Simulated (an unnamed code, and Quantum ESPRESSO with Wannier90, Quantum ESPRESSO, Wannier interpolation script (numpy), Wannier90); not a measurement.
**free-standing triangular Ni monolayer, spacing 2.976 A in the unnamed code and in Quantum ESPRESSO with Wannier90**

Aim: run one cell of free-standing triangular Ni monolayer, spacing 2.976 A through two programs and see how far the Hall conductivities agree.

Program: unnamed code, and Quantum ESPRESSO with Wannier90. Level of theory: PBE, plane waves, spinors with spin–orbit coupling; Wannier interpolation. Results are calculated unless marked as measured.

Most raw output is cut from this account.

## Step 1: The structure

The cell holds 1 atom: 1 Ni. Its edges and angles: a = 2.976 Å, b = 2.976 Å, c = 14.000 Å, α = 90.0°, β = 90.0°, γ = 120.0°. model lattice. Vacuum lies along c.

 

## Step 2: Self-consistent run, the unnamed code

Without spin–orbit coupling the anomalous Hall conductivity of a collinear magnet vanishes, so the run uses two-component states. It also sets the energy scale for the windows of the Wannier step. With the coupling on, the direction of the moments lowers the symmetry and decides which components may be finite. A path through the zone is solved too, as a test for the model.

Starting order: parallel moments, majority spin along (0.00, 0.00, 1.00).

input.yaml

```yaml
crystal:
  lattice:
    - [2.976, 0.0, 0.0]
    - [-1.488, 2.577292, 0.0]
    - [0.0, 0.0, 14.0]
  atoms:
    - { symbol: Ni, position: [0.0, 0.0, 0.5], spin: 1.0, spin_axis: [0.0, 0.0, 1.0] }
kpoints:
  mp_grid: { grid: [8, 8, 1] }
  band_path:
    path:
      - [0.0, 0.0, 0.0]
      - [0.499999971, 3.86e-08, 0.0]
      - [0.333333314, 0.3333333913, 0.0]
      - [0.0, 0.0, 0.0]
    npoints: 15
scf:
  occupations: { method: fermi_dirac, width: 0.05 }
  n_extra_bands: 10
  max_iter: 120
hamiltonian:
  xc: pbe
  pseudopotentials: { kind: nc_fr }
magnetization:
  noncollinear: true
  spin_orbit: true
basis:
  ecutwfc: 1070.0
output:
  write_bands: true
  eigenvalues: true
checkpoint:
  write: ck
```

Started as:

```bash
> dft run input.yaml --threads 2 --pin off --max-ram 6144MiB --backend cpu --events-out ev --progress --plain --runs-dir out
```

The job ended after 44 s (2 threads of Arm Neoverse V1, shared host; peak memory 0.88 GiB; 88 s of CPU time).

Numbers from this step:

| Property | Result |
| --- | --- |
| Fermi energy | -2.502 eV |
| magnetization | 1.067 μB |

The run ends ferromagnetic, in the typed pattern.

The cutoff lies under the one recommended for these potentials, to save time; total energies need not be converged at it.

## Step 3: Overlaps and projections

The dense sums are done on a tight-binding model made from this coarse mesh. The frozen window covers the Fermi energy, where the model has to be best; the outer window reaches high to give the trial orbitals states to project on.

Trial orbitals: Ni 4s, Ni 4p and Ni 3d (18 spinor functions). The windows are counted from the Fermi energy of the run before: outer to 38.0 eV above it, frozen to 3.0 eV.

input.yaml, the sections that differ from step 2:

```yaml
kpoints:
  mp_grid: { grid: [8, 8, 1] }
checkpoint:
  read: ck
  post_process_only: true
output:
  wannier:
    kmesh: [5, 5, 1]
    projections:
      - { species: Ni, l: s, shell: 4 }
      - { species: Ni, l: p, shell: 4 }
      - { species: Ni, l: d, shell: 3 }
    seedname: w
    disentanglement: { window: [-6.48, 35.5], frozen_window: [-6.48, 0.5] }
# crystal, scf, hamiltonian, magnetization, basis: as in step 2
```

Elapsed: 4.5 min, on 2 threads; peak memory 2 GiB.

The run wrote the overlaps, projections and energies for the next step.

## Step 4: Interpolation on dense meshes

The Berry curvature peaks sharply where spin–orbit coupling splits states near the Fermi energy, so the sum is repeated on finer meshes, and a temperature smooths the occupation step.

A script picks the subspace from the projections, lowers the spread by a short descent, and takes spin and orbital operators from the orthonormalised projections. Pairs of states closer than 0.02 eV are damped in the spin and orbital sums (the key broadening serves the optics alone). Meshes are rounded to multiples of the Wannier mesh, and the results are averaged over the point group, which imposes its zeros and equalities. The tops of the windows are set anew from the energies on the Wannier mesh. The cell holds 14.0 Å along the normal, vacuum included. Logs give S/cm of that cell; tables and results give the sheet's conductance, and components with a current or field along the normal have no meaning. The axis is that of the majority spin, which the programs print as a positive magnetization.

berry.in

```
seed = w
model = projections
fermi_energy = -2.50169
temperature = 200
threads = 2
electrons = 10
moments = 0.000 0.000 1.028
meshes = 65 65 1  135 135 1  205 205 1
reduce_mesh = true
outer_window = -6.48 34.87
frozen_window = -6.48 0.50
subspace_iterations = 15
spread_steps = 150
start = atomic
broadening = 0.1
plane = -0.5 -0.5 -0.0  1 0 0  0 1 0
plane_points = 61
node_window = 0.2
node_mesh = 14
tight_binding_limit = true
bands_file = bands.tsv
path = 0 0 0  0.49999997 3.86e-08 0  0.33333331 0.33333339 0  0 0 0
check_window = 1.5
```

Started as:

```bash
> python berry.py berry.in
```

Wall time 9.8 s (2 threads); peak memory 0.38 GiB.

The model follows the run's bands within 1.5 eV of the Fermi energy to 16 meV r.m.s. and 246 meV at worst, inside the 50 and 400 meV that were set as limits.

On the meshes from coarse to fine the Hall conductance at 200 K reads 2.031, 1.968 and 1.954 e²/h. The last step changes it by under 1 %, so at the Fermi energy the sum has settled for this model.

On the meshes from coarse to fine the spin Hall component z:xy at 200 K reads 0.662, 0.630 and 0.628 (hbar/e) e²/h. The last step changes it by under 1 %, so at the Fermi energy the sum has settled for this model.

T = 200 K, mesh [205, 205, 1]. The anomalous Hall conductivity, xy by shift of the Fermi energy, zero at the neutral filling:

```
shift of the Fermi energy (eV)  anomalous Hall conductivity, xy (e²/h)
                         -1.50                                  -0.393
                         -1.35                                   -1.22
                         -1.20                                   -1.22
                         -1.05                                   -1.73
                         -0.95                                   -2.80
                         -0.80                                  -0.541
                         -0.65                                  -0.717
                         -0.50                                   -2.44
                         -0.35                                  -0.322
                         -0.20                                   0.235
                         -0.05                                    1.14
                          0.00                                    1.95
                          0.05                                    3.13
                          0.20                                    1.22
                          0.35                                    0.41
                          0.50                                   0.238
                          0.65                                   0.157
                          0.80                                   0.111
                          0.95                                   0.083
                          1.05                                    0.07
                          1.20                                   0.055
                          1.35                                   0.044
                          1.50                                   0.036
```

T = 200 K, mesh [205, 205, 1]. Table of spin Hall conductivity, z:xy by shift of the Fermi energy, zero at the neutral filling:

```
shift of the Fermi energy (eV)  spin Hall conductivity, z:xy ((hbar/e) e²/h)
                         -1.50                                        -0.259
                         -1.40                                        -0.061
                         -1.35                                         0.212
                         -1.25                                         0.151
                         -1.20                                         0.177
                         -1.10                                             0
                         -1.00                                        -0.275
                         -0.95                                        -0.856
                         -0.85                                        -0.473
                         -0.75                                         0.103
                         -0.70                                         0.099
                         -0.60                                        -0.213
                         -0.55                                        -0.071
                         -0.45                                        -0.011
                         -0.35                                        -0.006
                         -0.30                                         0.335
                         -0.20                                         0.203
                         -0.10                                         0.387
                         -0.05                                         0.513
                          0.00                                         0.628
                          0.05                                         0.707
                          0.10                                         0.883
                          0.20                                         0.554
                          0.30                                         0.275
                          0.35                                         0.228
                          0.45                                         0.168
                          0.55                                         0.132
                          0.60                                         0.119
                          0.70                                         0.098
                          0.75                                          0.09
                          0.85                                         0.077
                          0.95                                         0.067
                          1.00                                         0.063
                          1.10                                         0.055
                          1.20                                         0.049
                          1.25                                         0.047
                          1.35                                         0.042
                          1.40                                          0.04
                          1.50                                         0.036
```

## Step 5: The state with spin–orbit coupling, Quantum ESPRESSO

The second program starts from the same cell and the same pattern of moments (typed as fractions of the valence charge, somewhat larger).

Starting order: parallel moments, majority spin along (0.00, 0.00, 1.00).

scf.in

```
&control
  calculation = 'scf', prefix = 'w', outdir = './tmp', pseudo_dir = './pseudo'
/
&system
  ibrav = 0, nat = 1, ntyp = 1
  ecutwfc = 83
  occupations = 'smearing', smearing = 'fd', degauss = 0.003675
  nbnd = 29
  noncolin = .true., lspinorb = .true.
  starting_magnetization(1) = 0.083, angle1(1) = 0.0000, angle2(1) = 0.0000
/
&electrons
  conv_thr = 1e-09, mixing_beta = 0.4, mixing_mode = 'plain', electron_maxstep = 100
/
CELL_PARAMETERS angstrom
 2.97600000 0.00000000 0.00000000
 -1.48800000 2.57729200 0.00000000
 0.00000000 0.00000000 14.00000000
ATOMIC_SPECIES
 Ni 1.0 Ni.upf
ATOMIC_POSITIONS crystal
 Ni 0.00000000 0.00000000 0.50000000
K_POINTS automatic
 8 8 1 0 0 0
```

Started as:

```bash
> OMP_NUM_THREADS=1 mpirun -n 2 pw.x -nk 2 -in scf.in > scf.out
```

Read from the output:

* Fermi energy: -2.459 eV
* magnetization: 0, 0, 1.05 μB
* absolute magnetization: 1.09 μB

The run ends ferromagnetic, in the typed pattern.

## Step 6: States on the Wannier mesh

This interface needs every point of a uniform mesh, without symmetry, and many empty states for the outer window.

nscf.in

```
&control
  calculation = 'nscf', prefix = 'w', outdir = './tmp', pseudo_dir = './pseudo', verbosity = 'low'
/
&system
  ibrav = 0, nat = 1, ntyp = 1
  ecutwfc = 83
  occupations = 'smearing', smearing = 'fd', degauss = 0.003675
  nbnd = 89
  noncolin = .true., lspinorb = .true.
  starting_magnetization(1) = 0.083, angle1(1) = 0.0000, angle2(1) = 0.0000
  nosym = .true., noinv = .true.
/
&electrons
  conv_thr = 1e-09, mixing_beta = 0.4, mixing_mode = 'plain', electron_maxstep = 100, diago_full_acc = .true.
/
CELL_PARAMETERS angstrom
 2.97600000 0.00000000 0.00000000
 -1.48800000 2.57729200 0.00000000
 0.00000000 0.00000000 14.00000000
ATOMIC_SPECIES
 Ni 1.0 Ni.upf
ATOMIC_POSITIONS crystal
 Ni 0.00000000 0.00000000 0.50000000
K_POINTS crystal
25
 0.0000000000 0.0000000000 0.0000000000 0.04000000
 0.0000000000 0.2000000000 0.0000000000 0.04000000
 0.0000000000 0.4000000000 0.0000000000 0.04000000
 ... (the rest of the uniform mesh)
```

Started as:

```bash
> OMP_NUM_THREADS=1 mpirun -n 2 pw.x -nk 2 -in nscf.in > nscf.out
```

## Step 7: The interface to Wannier90

Overlaps between neighbouring points give spreads and the position operator; the spin matrices serve the spin current.

pw2wan.in

```
&inputpp
  outdir = './tmp', prefix = 'w', seedname = 'w'
  write_mmn = .true., write_amn = .true., write_spn = .true., spn_formatted = .true.
/
```

Started as:

```bash
> OMP_NUM_THREADS=1 mpirun -n 2 pw2wannier90.x -in pw2wan.in > pw2wannier90.out
```

## Step 8: Wannier90

The subspace is chosen for smoothness across the zone with the frozen states kept; with no localisation steps the functions are the projections of the trial orbitals on that subspace.

w.win

```
num_wann = 18
num_bands = 81
exclude_bands = 1-8
dis_win_max = 25.94
dis_froz_max = 0.54
dis_num_iter = 40
dis_conv_tol = 1e-7
dis_mix_ratio = 0.8
num_iter = 0
conv_tol = 1e-6
conv_window = 4
num_print_cycles = 50
guiding_centres = true
spinors = true
spn_formatted = true
write_u_matrices = true
begin projections
f=0.000000,0.000000,0.500000:s;p;d
end projections
begin unit_cell_cart
ang
 2.97600000 0.00000000 0.00000000
 -1.48800000 2.57729200 0.00000000
 0.00000000 0.00000000 14.00000000
end unit_cell_cart
begin atoms_frac
Ni 0.00000000 0.00000000 0.50000000
end atoms_frac
mp_grid = 5 5 1
begin kpoints
 0.0000000000 0.0000000000 0.0000000000
 0.0000000000 0.2000000000 0.0000000000
 0.0000000000 0.4000000000 0.0000000000
 ... (the rest of the uniform mesh)
end kpoints
```

Started as:

```bash
> OMP_NUM_THREADS=1 mpirun -n 2 wannier90.x w > wannier90.out
```

Wannier90's subspace iteration was stopped at its cap, which is common practice; the check of the interpolation is the first test of the model.

This step gave:

- gauge-invariant spread: 13.78 Å²
- diagonal spread: 1.27e-5 Å²
- off-diagonal spread: 9.066 Å²
- total spread: 22.84 Å²

Interpolated by postw90 (geninterp) along a path through the zone, the model misses the run's bands near the Fermi energy by 8.2 meV r.m.s. (104 meV at most).

(Continued in part 2 of 2.)

[Logs and program files are shortened in this print: banners, set-up blocks, solver, clock and traceback lines can be left out without a mark of their own.]

[Logs are printed without paths, hosts, clocks, repeated set-up lines and the standing remarks that a program may print on its own settings, such as how far it seeks lower states.]

[Hosts, paths, dates, database ids (printed as entryN), source tags and the programs' standing remarks are cut or masked in the printed files.]

[Where a cell is said to come from a database of computed structures, the database is the Materials Project.]

[Lattice constants of own cells that a recipe calls measured were typed without a cited source.]

[This study's Quantum ESPRESSO runs used version 7.5.]
